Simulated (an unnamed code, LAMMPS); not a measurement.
# Energy and forces of rapidly quenched Fe77P23 (at. %) (66 atoms), part 2 of 2

Wanted: forces and levels of rapidly quenched Fe77P23 (at. %) (66 atoms).

unnamed code; Kohn-Sham DFT, PBE, PAW (set soft_2), plane waves.

The cell: 51 Fe and 15 P. The quench rate of 100 K/ps is orders of magnitude faster than experiment. The starting topology of bonds comes from the classical model.

So far. Step 3 (Plane-wave single point): Neighbours are counted within 3.23 Å (Fe-Fe), 3.18 Å (Fe-P).

## Step 3: Plane-wave single point (continued)

States in the cell by windows of 1 eV, zero at the Fermi level; the larger projections on atomic orbitals stand beside the total:

```csv
from (eV),to (eV),total up,total down,Fe d,P p,Fe s,P s
-18,-13,0.0,0.0,0.0,0.0,0.0,0.0
-13,-12,1.8,1.9,0.2,0.1,1.3,2.1
-12,-11,4.8,5.0,0.6,0.3,2.2,6.6
-11,-10,5.9,6.2,0.9,0.5,1.7,8.8
-10,-9,2.6,1.8,0.4,0.2,0.4,3.3
-9,-8,0.0,0.0,0.0,0.0,0.0,0.0
-8,-7,0.7,0.1,0.1,0.1,0.5,0.1
-7,-6,6.9,5.5,1.7,4.3,5.7,0.6
-6,-5,13.3,9.4,6.0,9.3,6.4,0.6
-5,-4,29.7,13.5,23.8,11.2,6.8,0.6
-4,-3,53.7,17.2,54.2,9.1,5.5,0.6
-3,-2,62.4,32.6,79.7,7.4,4.5,0.6
-2,-1,64.7,47.8,100.0,5.4,2.9,0.7
-1,0,49.4,43.9,82.3,5.0,2.5,0.8
0,1,18.1,45.7,51.9,6.3,2.6,0.7
1,2,12.7,63.3,62.7,7.3,2.9,0.7
2,3,9.5,29.9,24.7,7.4,3.8,0.6
3,4,6.9,12.0,6.3,3.9,4.2,0.4
4,5,8.3,8.3,3.0,2.2,4.9,0.4
```

The stored curve holds about 481 of the 891 electrons; the rest, give or take the few that broadening carries across the Fermi level, lie in deeper levels below its range.

The levels nearest the highest filled one (over half full), pooled over k-points and spins:

```csv
level less the highest filled one (eV),occupation
-0.0136,0.595
-0.0123,0.588
-0.005,0.547
-0.0039,0.541
-0.0031,0.537
0,0.519
0.0036,0.499
0.0054,0.489
0.0064,0.483
0.0074,0.477
0.0084,0.472
0.0096,0.465
```

Spin density in the ac plane at fractional y = 0.516, with atoms of Fe and P within 0.2 Å of it.

Ten even steps from '_' (0.0 e/Å³) to '@' (4.2 e/Å³), each cell a mean:
```
______________________________....____________________
______________________________________________________
________....__________________________________________
______::%%##..________________________________________
______::##**::________________..====..________________
________....__________________::##**..________..::..__
________________________________....__________++@@++__
______________________________________________::++::__
______________________________________________________
__..::..________________..::________......____________
__==%%++..____________..====..______--%%**..__________
__--++--________________::::________::**==..__________
______________________________________..______________
______________________________________________________
______________________________________________________
____________________________....______________________
__________________________..**##::____________________
__________________________..##%%::____________________
____________________________....______________________
__________..__________________________________________
________--==::________________________________________
________::==..________________....____________________
__________..________________..**##::__________________
____________________________..####::__________________
```
Columns run along a (9.6 Å), rows up along c (9.6 Å). Atoms in or near the plane, at fractional coordinates: Fe at (0.62, 0.77), Fe at (0.08, 0.54), Fe at (0.58, 0.03), Fe at (0.17, 0.83), Fe at (0.90, 0.71), Fe at (0.55, 0.28), Fe at (0.72, 0.54), P at (0.80, 0.93).

Valence density in the ac plane at fractional y = 0.516, with atoms of Fe and P within 0.2 Å of it. It is the smooth field of the valence electrons, not physical close to the nuclei.

Ten steps, logarithmic in the rise over the least value, from '0' (0 e/Å³) to '9' (27 e/Å³), each cell a mean:
```
000001111111113563222222100
000111111121111121122012100
001365311121111111122222100
002699621111111244222222100
002688621111112688521122221
101355311111112799621136763
100111111111111466411148984
111000001111111122111137873
122110001111221111122123432
256521001114664112466311111
489841100125885213799521001
378741100114664112688510001
134321111111221111344210001
111111222111111100111100001
211112343110111110011110111
321111332111125531111211123
221111111111258973112321112
111111111001259973112221111
001111110000135641111110000
001245421000112211111100000
001479731100111211111000000
001478731111113553111000000
001245421111126996211110000
000111111111126996222221100
```
Columns run along a (9.6 Å), rows up along c (9.6 Å). Atoms in or near the plane, at fractional coordinates: Fe at (0.62, 0.77), Fe at (0.08, 0.54), Fe at (0.58, 0.03), Fe at (0.17, 0.83), Fe at (0.90, 0.71), Fe at (0.55, 0.28), Fe at (0.72, 0.54), P at (0.80, 0.93).

The cell holds a total moment of 111 μB; no search proves this magnetic order the lowest. Within 0.4 eV of the Fermi level the largest share is Fe d (87 % of the projected weight).

## Step 4: Distances and neighbours

These statistics describe the geometry on which the runs were made.

Density 6.22 g/cm³, 13.40 Å³ an atom.

Pair distribution functions g(r), in bins of 0.2 Å:

```csv
r (Å),total,Fe-Fe,Fe-P,P-P
2.10,0.17,0.06,0.39,0.00
2.30,2.06,1.49,3.34,0.00
2.50,3.04,3.60,2.52,0.00
2.70,1.98,2.85,0.77,0.00
2.90,1.02,1.58,0.17,0.35
3.10,0.49,0.54,0.05,2.92
3.30,0.32,0.20,0.04,3.69
3.50,0.46,0.27,0.33,3.54
3.70,0.95,0.59,1.57,0.92
3.90,0.89,0.64,1.35,0.64
4.10,1.08,1.08,1.18,0.37
4.30,1.19,1.32,1.00,0.85
4.50,1.32,1.56,0.95,1.07
4.70,1.23,1.26,1.29,0.29
```

Bonds by pair of elements; cutoffs follow the first minimum of g(r), held within bounds set by covalent radii, and pairs that aren't listed don't count as bonded:

```csv
pair A-B,cutoff (Å),bonds,mean length (Å),spread (Å),shortest (Å),B about A,A about B
Fe-Fe,3.23,259,2.66,0.221,2.18,10.2,10.2
Fe-P,3.18,93,2.45,0.174,2.15,1.82,6.2
```

How many atoms have how many bonded neighbours:

```csv
element,mean,4,5,6,7,8,9,10,11,12,13,14
Fe,12.0,0,0,0,0,0,0,6,11,16,14,4
P,6.2,1,5,5,1,1,1,1,0,0,0,0
```

Bond length by coordination (bonds to H left out):

```csv
element,coordination,atoms,mean bond length (Å)
Fe,10,6,2.61
Fe,11,11,2.57
Fe,12,16,2.62
Fe,13,14,2.66
Fe,14,4,2.67
P,4,1,2.50
P,5,5,2.46
P,6,5,2.44
P,7,1,2.50
P,8,1,2.39
P,9,1,2.43
P,10,1,2.43
```

For some of the pairs, g(r) has its first main peak near 2.5 Å (Fe-Fe), 2.4 Å (Fe-P) and 3.4 Å (P-P). By these cutoffs 31 % of Fe atoms have 12 and 33 % of P atoms have 5 and as many 6 bonded neighbours.

Local excerpt of 15 atoms (numbers count through the whole input) about Fe9, which has 14 bonded neighbours where the commonest count for Fe is 12; x, y, z are measured from there.

```csv
atom,x,y,z,distance (Å),bonds,moment (μB),Fx,Fy,Fz (eV/Å)
Fe9,0.00,0.00,0.00,0.00,14,2.45,-1.17,-0.17,-0.10
Fe44,1.39,1.53,1.13,2.35,14,2.31,0.22,-0.23,0.39
Fe48,1.54,-1.61,0.81,2.37,13,1.94,0.09,0.10,0.41
Fe26,-2.08,1.24,-0.43,2.46,12,1.60,-1.15,-1.32,0.65
P53,-0.65,-1.75,1.63,2.47,9,-0.08,0.69,0.08,0.10
Fe33,-0.25,0.49,-2.48,2.54,12,2.21,0.80,-0.76,0.19
Fe16,1.70,1.47,-1.26,2.57,11,2.16,0.19,0.47,-0.35
Fe29,1.57,-1.10,-1.74,2.59,13,2.65,0.10,-0.15,-0.58
Fe10,-1.41,0.74,2.10,2.64,14,2.46,0.79,-0.43,0.04
Fe34,-0.69,-2.51,-0.75,2.71,13,2.53,-0.15,0.46,1.13
Fe28,-2.54,-1.09,0.61,2.84,11,1.61,0.45,-1.37,-0.61
Fe5,0.97,-0.25,2.66,2.84,12,1.99,-0.62,-0.49,0.35
Fe36,-0.45,2.59,-1.11,2.86,14,2.35,0.08,0.92,0.07
Fe45,-2.12,-0.65,-2.01,3.00,11,2.20,-1.38,-0.79,0.77
Fe50,-0.56,2.78,1.47,3.20,13,2.19,0.50,0.75,-0.14
```

The column of bonds counts only the pairs Fe-Fe within 3.23 Å, Fe-P within 3.18 Å; other neighbours, such as metal atoms beside each other in a compound, aren't counted, and periodic images can show an atom twice.

## Step 5: Outcome

```yaml
free_energy_per_atom: -3633.8384 eV/atom
pressure: -5.365 GPa
r_m_s_force_component: 0.6188 eV/Å
wall_time_of_the_1_dft_run: 4 min
```

In words: 117 levels are partly filled, by over 2 % (on the run's k-points): no clear gap opens at this level. Levels of broken or missing bonds inside a gap of the host would look the same. The cell holds a total moment of 111 μB; no search proves this magnetic order the lowest. By these cutoffs 31 % of Fe atoms have 12 and 33 % of P atoms have 5 and as many 6 bonded neighbours.

What to keep in mind: In the spin-polarised runs the search for a state of lower energy was switched off. The force components of 0.62 eV/Å r.m.s. hold both thermal displacement and the mismatch between the potential that made the cell and DFT. The run was spin polarised, started with 51 parallel moments, ending at 110.5 μB in the cell; that starting order needn't be the real material's, and it bears on forces, charges and levels. The pressure of -5.4 GPa is that of one thermal frame, in which the classical model's bond lengths enter as well as the volume, without the kinetic term.

Measured cost of this study's runs, whether or not they are used above (Fe17P5, 66 atoms), on shared hosts:

| program | run | level | k-mesh | cutoff | hardware | wall time |
| --- | --- | --- | --- | --- | --- | --- |
| unnamed code | SCF and DOS | PBE, spin-polarised | 2×2×2 | 420 eV | 8 threads of Intel Xeon 6975P-C (Granite Rapids) | 4 min |

[Logs are printed without paths, hosts, clocks, repeated set-up lines and the standing remarks that a program may print on its own settings, such as how far it seeks lower states.]

[Hosts, paths, dates, database ids (printed as entryN), source tags and the programs' standing remarks are cut or masked in the printed files.]
